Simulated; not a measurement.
# What other settings do to the phonons of AgBr (model cell, started as NiAs type)

Which inputs matter for the phonons of AgBr (model cell, started as NiAs type), and which break the run?

Program: an electronic-structure code. Level of theory: DFT PBE, scalar-relativistic, plane waves, PAW; PAW set soft_1. Results are calculated unless marked as measured.

Report form: the programs' logs are mostly left out.

The structure was built from a prototype and need not be the compound's stable phase.

## 1. The starting structure

Symmetry: P6_3/mmc, No. 194, hexagonal system. The conventional cell has a = 4.267 Å, b = 4.267 Å, c = 6.363 Å, α = 90.00°, β = 90.00°, γ = 120.00°. Nearest to Ag lie 6 Br at 2.93 Å and 2 Ag at 3.18 Å. Nearest to Br lie 6 Ag at 2.93 Å. Farther neighbours and most contacts between anions are not listed.

## 2. Zone-centre response

The cell comes from relaxations at this level that are not shown. The zone centre comes first: it holds the modes that light can see, as far as symmetry allows. The response to a homogeneous field gives the Born charges and the dielectric tensor, and its change with displacement the Raman tensors.

File input.yaml:

```yaml
crystal:
  lattice:
    - [4.2672530952, 0.0, 0.0]
    - [-2.1336265476, 3.6955495848, 0.0]
    - [0.0, 0.0, 6.3626524306]
  atoms:
    - { symbol: Ag, position: [0.0, 0.0, 0.0] }
    - { symbol: Ag, position: [0.0, 0.0, 0.5] }
    - { symbol: Br, position: [0.3333333333, 0.6666666667, 0.25] }
    - { symbol: Br, position: [0.6666666667, 0.3333333333, 0.75] }
kpoints:
  mp_grid: { grid: [9, 9, 6] }
hamiltonian:
  xc: pbe
  pseudopotentials: { kind: paw, paw: { folder: soft_1 } }
scf:
  occupations: { method: fixed }
output:
  eigenvalues: true
phonons:
  method: dfpt
  dielectric: true
  rigid_motions: translations
  raman: true
```

Command:

```sh
$ dft run input.yaml --threads 4 --pin off --max-ram 10240MiB --backend cpu --events-out ev --progress --plain --runs-dir out
```

Elapsed: 7.4 min, on 4 threads of Arm Neoverse V2, shared host; peak memory 2.3 GiB; 29 min of CPU time.

Numbers from this step:

| Quantity | Value |
| --- | --- |
| gap on the k-mesh | 0.6170 eV |
| volume per atom | 25.08 Å³ |
| sum-rule residual before enforcement | 1.13e-4 eV/Å² |
| miss of the charge sum rule | 0.005078 e |
| estimated error of the dielectric tensor | 0.02009 |
| estimated error of the Born charges | 0.02376 e |
| point group | 6/mmm |
| highest optical mode at the zone centre (no LO-TO term) | 118.0 cm⁻¹ |
| lowest optical zone-centre mode | 41 cm⁻¹ |
| mean high-frequency dielectric constant | 5.940 |
| largest Born charge (third of the trace) | 1.523 e |
| mean static dielectric constant | 21.03 |
| top of the zone-centre spectrum with the field | 119.5 cm⁻¹ |

Without the LO-TO term. Patterns of degenerate modes are one choice out of their space. The modes at Γ (shares of kinetic energy by element, %):

```
mode  frequency (cm⁻¹)  symmetry  Ag %  Br %
   1               0.0  acoustic    57    43
   2               0.0  acoustic    57    43
   3               0.0  acoustic    57    43
   4              41.0       A2u    43    57
   5              43.5       E2u   100     0
   6              43.5       E2u   100     0
   7              56.9       E2g     0   100
   8              56.9       E2g     0   100
   9              74.8       E1u    43    57
  10              74.8       E1u    43    57
  11              79.5       B2u   100     0
  12             118.0       B1g     0   100
```

Displacements in mode 4 (41.0 cm⁻¹), the largest set to 1:
```
Ag1  0.00  0.00 -0.74
Ag2  0.00  0.00 -0.74
Br3  0.00  0.00  1.00
Br4  0.00  0.00  1.00
```

Displacements in mode 10 (74.8 cm⁻¹), the largest set to 1:
```
Ag1 -0.74  0.00  0.00
Ag2 -0.74  0.00  0.00
Br3  1.00  0.00  0.00
Br4  1.00  0.00  0.00
```

Before it was imposed, the acoustic sum rule was missed by 1.1e-4 eV/Å² and the charge sum rule by 0.0051 e. Small misses are needed for a sound result but don't prove that mesh and cutoff are converged. The lowest optical mode is real, 41.0 cm⁻¹.

The log warns of the k mesh: “the force constants stand on the 9×9×6 k-mesh, whose period is 13.88 times the interband length at k = (0.0000, 0.0000, 0.0000), direct gap 0.626 eV, under 14: take them and everything formed from them as unconverged”.

## 3. The dispersion

Stability and thermal properties need the whole zone. Linear response on a 3×3×2 q mesh gives force constants as far as a supercell of that size would, and the tensors from the zone-centre run are typed in so that the long-range dipole term is interpolated apart.

input.yaml, the sections that differ from step 2:

```yaml
phonons:
  method: dfpt
  qmesh: [3, 3, 2]
  temperatures: { t_max: 1000, t_step: 50 }
  qpath:
    path:
      - [[0.0, 0.0, 0.0], [0.5, 0.0, 0.0], [0.33333333, 0.33333333, 0.0], [0.0, 0.0, 0.0], [0.0, 0.0, 0.5], [0.5, 0.0, 0.5], [0.33333333, 0.33333333, 0.5], [0.0, 0.0, 0.5]]
      - [[0.5, 0.0, 0.5], [0.5, 0.0, 0.0]]
      - [[0.33333333, 0.33333333, 0.5], [0.33333333, 0.33333333, 0.0]]
    npoints: 10
  non_analytic_term:
    high_frequency_dielectric_tensor: [[5.9863, 0.0, 0.0], [0.0, 5.9863, 0.0], [0.0, 0.0, 5.848]]
    born_effective_charges:
      - { species: Ag, tensor: [[1.5593, 0.0, 0.0], [0.0, 1.5593, 0.0], [0.0, 0.0, 1.4499]] }
      - { species: Ag, tensor: [[1.5593, 0.0, 0.0], [0.0, 1.5593, 0.0], [0.0, 0.0, 1.4499]] }
      - { species: Br, tensor: [[-1.5593, 0.0, 0.0], [0.0, -1.5593, 0.0], [0.0, 0.0, -1.4499]] }
      - { species: Br, tensor: [[-1.5593, 0.0, 0.0], [0.0, -1.5593, 0.0], [0.0, 0.0, -1.4499]] }
    source: "zone-centre run at this cell"
# crystal, kpoints, hamiltonian, scf, output: as in step 2
```

Wall time 4.9 min (4 threads); peak memory 1.9 GiB; 19 min of CPU time.

Numbers from this step:

| Item | Value |
| --- | --- |
| sum-rule residual before enforcement | 1.05e-4 eV/Å² |
| lowest frequency on the path | 0 cm⁻¹ |
| highest frequency on the path or at a solved wavevector | 125.2 cm⁻¹ |
| mean frequency | 65.8 cm⁻¹ |
| Debye temperature (second moment) | 136 K |
| logarithmic mean frequency | 57.7 cm⁻¹ |
| lowest mode on the q mesh (acoustic modes at Γ apart) | 21.7 cm⁻¹ |
| zero-point energy per atom | 12.25 meV |
| heat capacity at 300 K | 24.69 J/(mol atoms K) |
| vibrational entropy at 300 K | 57.11 J/(mol atoms K) |

Frequencies (cm⁻¹) solved at each irreducible wavevector; negative means imaginary. Frequencies by wavevector, by row:

| q in reciprocal lattice units | star | mode 1 | mode 2 | mode 3 | mode 4 | mode 10 | mode 11 | mode 12 |
| --- | --- | --- | --- | --- | --- | --- | --- | --- |
| 0 0 0 | 1 | 0 | 0 | 0 | 41 | 74.8 | 79.5 | 118 |
| 0 0 -0.5 | 1 | 21.7 | 21.7 | 21.7 | 21.7 | 69.6 | 107.1 | 107.1 |
| 0 0.3333 0 | 6 | 23.4 | 23.7 | 43.4 | 44.9 | 106.8 | 107.2 | 121 |
| 0 0.3333 -0.5 | 6 | 29.9 | 29.9 | 32.4 | 32.4 | 79.6 | 115.8 | 115.8 |
| 0.3333 0.3333 0 | 2 | 22.5 | 31.5 | 45 | 45 | 96.8 | 105.8 | 119.7 |
| 0.3333 0.3333 -0.5 | 2 | 29.7 | 29.7 | 35.1 | 35.1 | 112.8 | 114.2 | 114.2 |

Symmetry leaves 6 wavevectors to solve. The lowest mode among them, the acoustic zeros apart, lies at q = (0, 0, -0.5) and is real, 21.7 cm⁻¹.

## 4. Test: the unrelaxed cell

The change under test: the unrelaxed cell. Away from rest the second derivatives are not those of a minimum. Against the base run the input also has a 2×2×2 q mesh, its own field response in place of the typed tensors, a 10×10×6 k mesh and a cap on SCF iterations.

File input.yaml:

```yaml
crystal:
  lattice:
    - [4.26626, 0.0, 0.0]
    - [-2.13313, 3.69469, 0.0]
    - [0.0, 0.0, 6.82601]
  atoms:
    - { symbol: Ag, position: [0.0, 0.0, 0.0] }
    - { symbol: Ag, position: [0.0, 0.0, 0.5] }
    - { symbol: Br, position: [0.333333, 0.666667, 0.25] }
    - { symbol: Br, position: [0.666667, 0.333333, 0.75] }
kpoints:
  mp_grid: { grid: [10, 10, 6] }
hamiltonian:
  xc: pbe
  pseudopotentials: { kind: paw, paw: { folder: soft_1 } }
scf:
  occupations: { method: fixed }
  max_iter: 60
output:
  eigenvalues: true
phonons:
  method: dfpt
  dielectric: true
  rigid_motions: translations
  qmesh: [2, 2, 2]
  temperatures: { t_max: 1000, t_step: 50 }
  qpath:
    path:
      - [[0.0, 0.0, 0.0], [0.5, 0.0, 0.0], [0.33333333, 0.33333333, 0.0], [0.0, 0.0, 0.0], [0.0, 0.0, 0.5], [0.5, 0.0, 0.5], [0.33333333, 0.33333333, 0.5], [0.0, 0.0, 0.5]]
      - [[0.5, 0.0, 0.5], [0.5, 0.0, 0.0]]
      - [[0.33333333, 0.33333333, 0.5], [0.33333333, 0.33333333, 0.0]]
    npoints: 10
```

The job ended after 4.5 min (4 threads; peak memory 2.3 GiB; 17 min of CPU time).

The run finished. A setting was moved off its sound value on purpose, so it serves as a test and not as the result.

The fault put into the input: phonons at the unrelaxed input cell.

## 5. Test: symmetry off

The change under test: symmetry off. The result should not change, only the cost. Against the base run the input also has no typed dielectric and Born tensors and no q mesh.

File input.yaml:

```yaml
crystal:
  lattice:
    - [4.2672530952, 0.0, 0.0]
    - [-2.1336265476, 3.6955495848, 0.0]
    - [0.0, 0.0, 6.3626524306]
  atoms:
    - { symbol: Ag, position: [0.0, 0.0, 0.0] }
    - { symbol: Ag, position: [0.0, 0.0, 0.5] }
    - { symbol: Br, position: [0.3333333333, 0.6666666667, 0.25] }
    - { symbol: Br, position: [0.6666666667, 0.3333333333, 0.75] }
  symmetry: { detect: false }
kpoints:
  mp_grid: { grid: [9, 9, 6] }
hamiltonian:
  xc: pbe
  pseudopotentials: { kind: paw, paw: { folder: soft_1 } }
scf:
  occupations: { method: fixed }
output:
  eigenvalues: true
phonons:
  method: dfpt
```

It took 3 min on 4 threads; peak memory 2.1 GiB; 12 min of CPU time.

This step gave:

```yaml
sum_rule_residual_before_enforcement: 2.18e-4 eV/Å²
```

Without the LO-TO term. Patterns of degenerate modes are one choice out of their space. The modes at Γ (shares of kinetic energy by element, %):

(Unchanged from step 2.)

With symmetry off the modes at Γ move by less than 0.1 cm⁻¹.

## 6. What came out

- highest optical mode at the zone centre (no LO-TO term), base: 118 cm⁻¹
- lowest optical zone-centre mode, base: 41.0 cm⁻¹
- highest optical mode at the zone centre (no LO-TO term), symmetry off: 118 cm⁻¹
- lowest optical zone-centre mode, symmetry off: 41.0 cm⁻¹

What this shows: Of the tests that ran, the largest move (28.3 cm⁻¹) comes with the unrelaxed cell. With the unrelaxed cell the modes at Γ move by up to 28.3 cm⁻¹, and the result is not to be trusted. With symmetry off the modes at Γ move by less than 0.1 cm⁻¹. With the field response the log warns that the k mesh is coarse for the force constants too, so the frequencies may not be converged. The program warns that the interpolation holds no quadrupole term, so branches close to Γ can be off in this crystal. The starting cell was built on a prototype and not taken from a measurement, so the phase need not exist. These are harmonic frequencies at zero temperature: anharmonic shifts, linewidths and thermal expansion are left out.

[Logs are printed without paths, hosts, clocks, repeated set-up lines and the standing remarks that a program may print on its own settings, such as how far it seeks lower states.]

[Hosts, paths, dates, database ids (printed as entryN), source tags and the programs' standing remarks are cut or masked in the printed files.]
